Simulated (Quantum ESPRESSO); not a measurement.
# 2H-MoSe2, layer by layer, part 5 of 8

Wanted: polarisability and band edges of 2H-MoSe2, layer by layer.

Quantum ESPRESSO 7.5; plane-wave DFT, PBE, GBRV ultrasoft pseudopotentials.

So far. Step 7 (Potential by pp.x, 1 layer): The slope in the vacuum is 0.100 eV/Å for an applied 0.10 V/Å, as it should be. Step 8 (Bands along a path, 1 layer: no field): Along this path the valence top lies at K and the conduction bottom at K.

### 10. Self-consistent run, 1 layer: spin-orbit coupling

Spin-orbit coupling needs fully relativistic files and spinor wave functions.

Level of this step: plane-wave DFT, PBE, PseudoDojo fully relativistic norm-conserving pseudopotentials (Quantum ESPRESSO 7.5).

Input file n1.soc.in:

```
&control
  prefix = 'n1.soc'
  outdir = './out'
  pseudo_dir = './pseudo'
  calculation = 'scf'
  tprnfor = .true.
/
&system
  ibrav = 0
  nat = 3
  ntyp = 2
  ecutwfc = 78
  ecutrho = 312
  occupations = 'smearing'
  smearing = 'fd'
  degauss = 0.004
  noncolin = .true.
  lspinorb = .true.
  nbnd = 54
/
&electrons
  conv_thr = 1e-07
  mixing_beta = 0.4
  electron_maxstep = 120
  mixing_mode = 'local-TF'
/
ATOMIC_SPECIES
  Se  78.9710  Se.dojo-fr-pbe-0.4-standard.upf
  Mo  95.9500  Mo.dojo-fr-pbe-0.4-standard.upf
CELL_PARAMETERS angstrom
  3.28366507600000 0.00000000000000 0.00000000000000
  -1.64183253800000 2.84373737400000 0.00000000000000
  0.00000000000000 0.00000000000000 20.53106367400000
ATOMIC_POSITIONS crystal
  Se  0.333333333300 0.666666666700 0.418491764500
  Mo  0.000000000000 0.000000000000 0.500000000000
  Se  0.333333333300 0.666666666700 0.581508235500
K_POINTS automatic
  12 12 1 0 0 0
```

On the command line:

```bash
> OMP_NUM_THREADS=1 mpirun -n 4 pw.x -nk 4 -in n1.soc.in > n1.soc.out
```

Output:

```text
[banner, memory and clock lines left out]
Program PWSCF v.7.5 starts
[citation notice left out]

[...]
Message from routine setup:
[...]
bravais-lattice index     =            0
     lattice parameter (alat)  =       6.2052  a.u.
     unit-cell volume          =    1293.7680 (a.u.)^3
     number of atoms/cell      =            3
     number of atomic types    =            2
     number of electrons       =        46.00
     number of Kohn-Sham states=           54
     kinetic-energy cutoff     =      78.0000  Ry
     charge density cutoff     =     312.0000  Ry
     scf convergence threshold =      1.0E-07
     mixing beta               =       0.4000
     number of iterations used =            8  local-TF  mixing
     Exchange-correlation= PBE
                           (   1   4   3   4   0   0   0)
     Non magnetic calculation with spin-orbit

[...]
PseudoPot. # 1 for Se read from file:
     ./pseudo/Se.dojo-fr-pbe-0.4-standard.upf
     Pseudo is Norm-conserving + core correction, Zval = 16.0
     Generated using ONCVPSP code by D. R. Hamann
     Using radial grid of 1214 points, 10 beta functions with:
                l(1) =   0
                l(2) =   0
                l(3) =   1
                l(4) =   1
                l(5) =   1
                l(6) =   1
                l(7) =   2
                l(8) =   2
                l(9) =   2
               l(10) =   2

     PseudoPot. # 2 for Mo read from file:
     ./pseudo/Mo.dojo-fr-pbe-0.4-standard.upf
     Pseudo is Norm-conserving + core correction, Zval = 14.0
     Generated using ONCVPSP code by D. R. Hamann
     Using radial grid of 1640 points, 10 beta functions with:
                l(1) =   0
                l(2) =   0
                l(3) =   1
                l(4) =   1
                l(5) =   1
                l(6) =   1
                l(7) =   2
                l(8) =   2
                l(9) =   2
               l(10) =   2

     atomic species   valence    mass     pseudopotential
     Se               16.00    78.97100     Se( 1.00)
     Mo               14.00    95.95000     Mo( 1.00)

     12 Sym. Ops. (no inversion) found

[...]
number of k points=    19  Fermi-Dirac smearing, width (Ry)=  0.0040
[...]
Dense  grid:   120381 G-vectors     FFT dimensions: (  36,  36, 225)

     Initial potential from superposition of free atoms

     starting charge      45.9984, renormalised to      46.0000

     negative rho (up, down):  3.279E-05 0.000E+00
     Starting wfcs are   56 randomized atomic wfcs

     per-process dynamical memory:   281.4 Mb

     Self-consistent Calculation

     iteration #  1     ecut=    78.00 Ry     beta= 0.40
     Davidson diagonalization with overlap
     ethr =  1.00E-02,  avg # of iterations =  2.5

     Threshold (ethr) on eigenvalues was too large:
     Diagonalizing with lowered threshold

     Davidson diagonalization with overlap
     ethr =  6.01E-04,  avg # of iterations =  2.2

     negative rho (up, down):  1.060E-08 0.000E+00

     total energy              =    -625.55974863 Ry
     estimated scf accuracy    <       0.29129301 Ry

     iteration #  2     ecut=    78.00 Ry     beta= 0.40
[...]
total energy              =    -625.54430454 Ry
     estimated scf accuracy    <       0.08192328 Ry

     iteration #  3     ecut=    78.00 Ry     beta= 0.40
[...]
total energy              =    -625.55039092 Ry
     estimated scf accuracy    <       0.02374018 Ry

     iteration #  4     ecut=    78.00 Ry     beta= 0.40
[...]
total energy              =    -625.54867349 Ry
     estimated scf accuracy    <       0.01779475 Ry

     iteration #  5     ecut=    78.00 Ry     beta= 0.40
[...]
total energy              =    -625.55124607 Ry
     estimated scf accuracy    <       0.00141089 Ry

     iteration #  6     ecut=    78.00 Ry     beta= 0.40
[...]
total energy              =    -625.55094113 Ry
     estimated scf accuracy    <       0.00143304 Ry

[...]
iteration # 11     ecut=    78.00 Ry     beta= 0.40
[...]
negative rho (up, down):  1.041E-04 0.000E+00

[...]
total energy              =    -625.55107606 Ry
     estimated scf accuracy    <       0.00001159 Ry

     iteration # 12     ecut=    78.00 Ry     beta= 0.40
[...]
negative rho (up, down):  7.172E-06 0.000E+00

[...]
total energy              =    -625.55107925 Ry
     estimated scf accuracy    <       0.00000057 Ry

     iteration # 13     ecut=    78.00 Ry     beta= 0.40
[...]
negative rho (up, down):  2.547E-06 0.000E+00

[...]
total energy              =    -625.55107936 Ry
     estimated scf accuracy    <       0.00000015 Ry

     iteration # 14     ecut=    78.00 Ry     beta= 0.40
[...]
End of self-consistent calculation

          k = 0.0000 0.0000 0.0000 ( 15031 PWs)   bands (ev):

   -60.4455 -60.4455 -47.6267 -47.6267 -47.6265 -47.6265 -47.5777 -47.5777
   -47.5775 -47.5775 -46.7430 -46.7430 -46.7426 -46.7426 -46.7018 -46.7018
   -46.7011 -46.7011 -46.6801 -46.6801 -46.6792 -46.6792 -36.2051 -36.2051
   -33.7744 -33.7744 -33.6325 -33.6325 -13.9443 -13.9443 -12.9360 -12.9360
    -5.1256  -5.1256  -1.8239  -1.8239  -1.7684  -1.7684  -1.5341  -1.5341
    -0.8737  -0.8737  -0.6725  -0.6725   0.0145   0.0145   3.1304   3.1304
     3.3890   3.3890   3.3998   3.3998   3.6140   3.6140

          k = 0.0000 0.0962 0.0000 ( 15069 PWs)   bands (ev):

   -60.4439 -60.4439 -47.6266 -47.6266 -47.6264 -47.6264 -47.5778 -47.5778
   -47.5775 -47.5775 -46.7429 -46.7429 -46.7425 -46.7425 -46.7018 -46.7018
   -46.7012 -46.7012 -46.6801 -46.6801 -46.6791 -46.6791 -36.2099 -36.2099
   -33.7762 -33.7762 -33.6446 -33.6446 -13.8476 -13.8476 -12.8826 -12.8826
    -5.0067  -5.0067  -2.0469  -2.0469  -1.8646  -1.8646  -1.6455  -1.6455
    -0.9536  -0.9536  -0.6272  -0.6272  -0.0091  -0.0091   2.9549   2.9549
     3.0370   3.0370   3.3670   3.3670   3.4505   3.4505

[...]
the Fermi energy is     1.1265 ev

!    total energy              =    -625.55107941 Ry
     estimated scf accuracy    <          9.7E-09 Ry
     smearing contrib. (-TS)   =      -0.00000001 Ry
     internal energy E=F+TS    =    -625.55107941 Ry

     The total energy is F=E-TS. E is the sum of the following terms:
     one-electron contribution =   -3179.29977382 Ry
     hartree contribution      =    1584.67488597 Ry
     xc contribution           =    -117.51494527 Ry
     ewald contribution        =    1086.58875371 Ry

     convergence has been achieved in  14 iterations

     Forces acting on atoms (cartesian axes, Ry/au):

     atom    1 type  1   force =     0.00000000    0.00000000   -0.00648972
     atom    2 type  2   force =     0.00000000    0.00000000    0.00000000
     atom    3 type  1   force =     0.00000000    0.00000000    0.00648972

     Total force =     0.009178     Total SCF correction =     0.000412

[...]
```

Run time: 3 min. Hardware: 4 MPI ranks of Arm Neoverse V2, shared host; peak memory 1.8 GiB.

This step gave:

```
free energy                          : -8511.0560 eV
Fermi energy                         : 1.127 eV
valence top, on the run's zero       : 0.4418 eV
conduction bottom, on the run's zero : 1.885 eV
gap by band count                    : 1.443 eV
```

### 11. Potential by pp.x, 1 layer

Input file n1.soc.pot.in:

```
&inputpp
  prefix = 'n1.soc'
  outdir = './out'
  filplot = 'n1.soc.pot.dat'
  plot_num = 11
/
```

On the command line:

```bash
> OMP_NUM_THREADS=1 mpirun -n 4 pp.x -in n1.soc.pot.in > n1.soc.pot.out
```

Output:

```text
[banner, memory and clock lines left out]
Program POST-PROC v.7.5 starts
[citation notice left out]

[...]
./out/n1.soc.save/

[...]
Calling punch_plot, plot_num =  11
     Writing data to file  n1.soc.pot.dat
     Message from routine chdens:
     namelist plot not found or invalid, exiting
```

Run time: 0.81 s. Hardware: 4 MPI ranks; peak memory 0.1 GiB.

Read from the output:

```
potential in the middle of the vacuum, over the valence top : 5.205 eV
```

Electrostatic potential energy of an electron; zero at the highest filled level of the SCF mesh. Potential energy, planar mean against z:

```tsv
z (Å)	potential energy, planar mean (eV)
0.0	5.20
0.5	5.20
1.0	5.20
1.5	5.20
2.0	5.20
2.5	5.20
3.0	5.20
3.5	5.20
4.0	5.20
4.5	5.20
5.0	5.20
5.5	5.20
6.0	5.18
6.5	5.10
7.0	4.74
7.5	3.10
8.0	-3.64
8.5	-12.9
9.0	-9.01
9.5	-5.65
10.0	-22.6
10.5	-24.0
11.0	-6.07
11.5	-8.51
12.0	-13.0
12.5	-4.28
13.0	2.89
13.5	4.69
14.0	5.09
14.5	5.18
15.0	5.20
15.5	5.20
16.0	5.20
16.5	5.20
17.0	5.20
17.5	5.20
18.0	5.20
18.5	5.20
19.0	5.20
19.5	5.20
20.0	5.20
```

### 12. Band structure, 1 layer: spin-orbit coupling

Input file n1.soc.bands.in:

```
&control
  prefix = 'n1.soc.bands'
  outdir = './out'
  pseudo_dir = './pseudo'
  calculation = 'bands'
/
&system
  ibrav = 0
  nat = 3
  ntyp = 2
  ecutwfc = 78
  ecutrho = 312
  occupations = 'smearing'
  smearing = 'fd'
  degauss = 0.004
  noncolin = .true.
  lspinorb = .true.
  nbnd = 54
/
&electrons
  conv_thr = 1e-07
  mixing_beta = 0.4
  electron_maxstep = 120
  mixing_mode = 'local-TF'
/
ATOMIC_SPECIES
  Se  78.9710  Se.dojo-fr-pbe-0.4-standard.upf
  Mo  95.9500  Mo.dojo-fr-pbe-0.4-standard.upf
CELL_PARAMETERS angstrom
  3.28366507600000 0.00000000000000 0.00000000000000
  -1.64183253800000 2.84373737400000 0.00000000000000
  0.00000000000000 0.00000000000000 20.53106367400000
ATOMIC_POSITIONS crystal
  Se  0.333333333300 0.666666666700 0.418491764500
  Mo  0.000000000000 0.000000000000 0.500000000000
  Se  0.333333333300 0.666666666700 0.581508235500
K_POINTS crystal_b
4
  0.0000000000 0.0000000000 0.0000000000 12
  0.5000000000 0.0000000000 0.0000000000 12
  0.3333333333 0.3333333333 0.0000000000 12
  0.0000000000 0.0000000000 0.0000000000 1
```

On the command line:

```bash
> cp -r out/n1.soc.save out/n1.soc.bands.save
> cp out/n1.soc.xml out/n1.soc.bands.xml
> OMP_NUM_THREADS=1 mpirun -n 4 pw.x -nk 4 -in n1.soc.bands.in > n1.soc.bands.out
```

Output:

```text
[banner, memory and clock lines left out]
Program PWSCF v.7.5 starts
[citation notice left out]

[...]
Message from routine setup:
[...]
bravais-lattice index     =            0
     lattice parameter (alat)  =       6.2052  a.u.
     unit-cell volume          =    1293.7680 (a.u.)^3
     number of atoms/cell      =            3
     number of atomic types    =            2
     number of electrons       =        46.00
     number of Kohn-Sham states=           54
     kinetic-energy cutoff     =      78.0000  Ry
     charge density cutoff     =     312.0000  Ry
     Exchange-correlation= PBE
                           (   1   4   3   4   0   0   0)
     Non magnetic calculation with spin-orbit

[...]
PseudoPot. # 1 for Se read from file:
     ./pseudo/Se.dojo-fr-pbe-0.4-standard.upf
     Pseudo is Norm-conserving + core correction, Zval = 16.0
     Generated using ONCVPSP code by D. R. Hamann
     Using radial grid of 1214 points, 10 beta functions with:
                l(1) =   0
                l(2) =   0
                l(3) =   1
                l(4) =   1
                l(5) =   1
                l(6) =   1
                l(7) =   2
                l(8) =   2
                l(9) =   2
               l(10) =   2

     PseudoPot. # 2 for Mo read from file:
     ./pseudo/Mo.dojo-fr-pbe-0.4-standard.upf
     Pseudo is Norm-conserving + core correction, Zval = 14.0
     Generated using ONCVPSP code by D. R. Hamann
     Using radial grid of 1640 points, 10 beta functions with:
                l(1) =   0
                l(2) =   0
                l(3) =   1
                l(4) =   1
                l(5) =   1
                l(6) =   1
                l(7) =   2
                l(8) =   2
                l(9) =   2
               l(10) =   2

     atomic species   valence    mass     pseudopotential
     Se               16.00    78.97100     Se( 1.00)
     Mo               14.00    95.95000     Mo( 1.00)

     12 Sym. Ops. (no inversion) found

[...]
number of k points=    37  Fermi-Dirac smearing, width (Ry)=  0.0040
[...]
Dense  grid:   120381 G-vectors     FFT dimensions: (  36,  36, 225)

     The potential is recalculated from file :
     ./out/n1.soc.bands.save/charge-density

     Starting wfcs are   56 randomized atomic wfcs

     Band Structure Calculation
     Davidson diagonalization with overlap

     ethr =  2.17E-10,  avg # of iterations = 21.0

     End of band structure calculation

          k = 0.0000 0.0000 0.0000 ( 15031 PWs)   bands (ev):

   -60.4441 -60.4441 -47.6264 -47.6264 -47.6262 -47.6262 -47.5774 -47.5774
   -47.5772 -47.5772 -46.7427 -46.7427 -46.7423 -46.7423 -46.7015 -46.7015
   -46.7008 -46.7008 -46.6798 -46.6798 -46.6789 -46.6789 -36.2037 -36.2037
   -33.7730 -33.7730 -33.6310 -33.6310 -13.9440 -13.9440 -12.9358 -12.9358
    -5.1250  -5.1250  -1.8232  -1.8232  -1.7674  -1.7674  -1.5338  -1.5338
    -0.8729  -0.8729  -0.6716  -0.6716   0.0152   0.0152   3.1309   3.1309
     3.3895   3.3895   3.4003   3.4003   3.6144   3.6144

          k = 0.0417 0.0241 0.0000 ( 15039 PWs)   bands (ev):

   -60.4436 -60.4436 -47.6264 -47.6264 -47.6262 -47.6262 -47.5775 -47.5775
   -47.5772 -47.5772 -46.7427 -46.7427 -46.7423 -46.7423 -46.7015 -46.7015
   -46.7008 -46.7008 -46.6798 -46.6798 -46.6788 -46.6788 -36.2049 -36.2049
   -33.7734 -33.7734 -33.6342 -33.6342 -13.9196 -13.9196 -12.9224 -12.9224
    -5.0948  -5.0948  -1.8715  -1.8715  -1.7728  -1.7728  -1.6021  -1.6021
    -0.8747  -0.8747  -0.6655  -0.6655   0.0106   0.0106   3.0998   3.0998
     3.3010   3.3010   3.3843   3.3843   3.5331   3.5331

[...]
```

Wall time 2.4 min (4 MPI ranks); peak memory 1 GiB.

Read from the output:

* valence top, on the run's zero: 0.4428 eV
* conduction bottom, on the run's zero: 1.886 eV
* gap by band count: 1.444 eV

Band numbers count within the set of bands kept for display. The electronic bands at the labelled points (eV, zero at the highest filled level of the SCF mesh; v1 is the highest filled band, c1 the lowest empty one):

```tsv
point	v4	v3	v2	v1	c1	c2	c3	c4
Γ	-1.11	-1.11	-0.43	-0.43	2.69	2.69	2.95	2.95
halfway	-1.37	-1.37	-0.92	-0.92	1.72	1.72	2.19	2.19
M	-0.84	-0.84	-0.68	-0.68	1.86	1.86	2.28	2.28
halfway	-2.03	-2.01	-0.41	-0.26	1.79	1.81	2.48	2.62
K	-2.28	-2.25	-0.18	0.00	1.44	1.47	2.45	2.46
halfway	-1.22	-1.05	-0.85	-0.76	1.50	1.51	2.12	2.15
Γ	-1.11	-1.11	-0.43	-0.43	2.69	2.69	2.95	2.95
```

Along this path the valence top lies at K and the conduction bottom at K.

(Continued in part 6 of 8.)

[Logs are printed without paths, hosts, clocks, repeated set-up lines and the standing remarks that a program may print on its own settings, such as how far it seeks lower states.]

[Hosts, paths, dates, database ids (printed as entryN), source tags and the programs' standing remarks are cut or masked in the printed files.]

[Maps of the electrostatic potential energy from the unnamed code leave out the sawtooth potential of an applied field or a dipole correction, so their vacuum need not be flat; planar profiles and work functions include it.]
